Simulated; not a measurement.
```json
{"subject": "Simulated STM of honeycomb GaN on Ir(111)", "lattice_ang": [[5.5599, -0.0, 0.0], [-2.7799, 4.815, 0.0], [0.0, 0.0, 26.6511]], "atoms": [["Ir", 0.0, 1.0, 0.3189], ["Ir", 1.0, 0.5, 0.3189], ["Ir", 0.5, 1.0, 0.3189], ["Ir", 0.5, 0.5, 0.3189], ["Ir", 0.3333, 0.1667, 0.4021], ["Ir", 0.3333, 0.6667, 0.4021], ["Ir", 0.8333, 0.1667, 0.4021], ["Ir", 0.8333, 0.6667, 0.4021], ["Ir", 0.1698, 0.3332, 0.4835], ["Ir", 0.1667, 0.8333, 0.4828], ["Ir", 0.6668, 0.3366, 0.4835], ["Ir", 0.6634, 0.8302, 0.4835], ["Ir", 0.0023, 0.0, 0.5638], ["Ir", 1.0, 0.5022, 0.5638], ["Ir", 0.4978, 0.9977, 0.5638], ["Ir", 0.5, 0.5, 0.5682], ["N", 0.5, 0.5, 0.6501], ["N", 0.8333, 0.1667, 0.6768], ["N", 0.1667, 0.8333, 0.6787], ["Ga", 0.4984, 0.8444, 0.659], ["Ga", 0.846, 0.5016, 0.659], ["Ga", 0.1556, 0.154, 0.659]], "method": "plane-wave DFT, PBE-D3(BJ), built-in PAW; Tersoff-Hamann images (and 1 further level or step)", "program": "unnamed code", "settings_of_one_run": "cutoff 420 eV, 12×12×1 k-mesh, Fermi-Dirac occupations, smearing width 0.05 eV, surface honeycomb GaN on Ir(111), biases (-0.1, -0.5, -1, 0.1, 0.5, 1) V, heights (3.5) Å, PAW set soft 2", "cost": "4 runs, 5.2 min in all on 4 threads of Intel Xeon Platinum 8488C (Sapphire Rapids), shared host (the runs of this entry)", "notes": "The program’s warnings: xc potential rough in thin density. Windows of 0.1 eV or less hold few states of the mesh, so their images are sensitive to sampling. The metal is strained in the plane to fit the layer, and one registry was run. Spin-orbit coupling is left out, which matters for the bands of elements this heavy.", "results": {"work_function": "5.21 eV", "filled_states_sample_bias_minus_0p1_v_setpoint_the_mean_density_at_3p5_a": "corrugation 0.67 Å, highest over N", "filled_states_sample_bias_minus_0p5_v_setpoint_the_mean_density_at_3p5_a": "corrugation 0.73 Å, highest over N", "filled_states_sample_bias_minus_1_v_setpoint_the_mean_density_at_3p5_a": "corrugation 0.80 Å, highest over N", "empty_states_sample_bias_plus_0p1_v_setpoint_the_mean_density_at_3p5_a": "corrugation 0.56 Å, highest over N", "empty_states_sample_bias_plus_0p5_v_setpoint_the_mean_density_at_3p5_a": "corrugation 0.55 Å, highest over N", "empty_states_sample_bias_plus_1_v_setpoint_the_mean_density_at_3p5_a": "corrugation 0.43 Å, highest over N"}}
```

[Logs are printed without paths, hosts, clocks, repeated set-up lines and the standing remarks that a program may print on its own settings, such as how far it seeks lower states.]

[Hosts, paths, dates, database ids (printed as entryN), source tags and the programs' standing remarks are cut or masked in the printed files.]
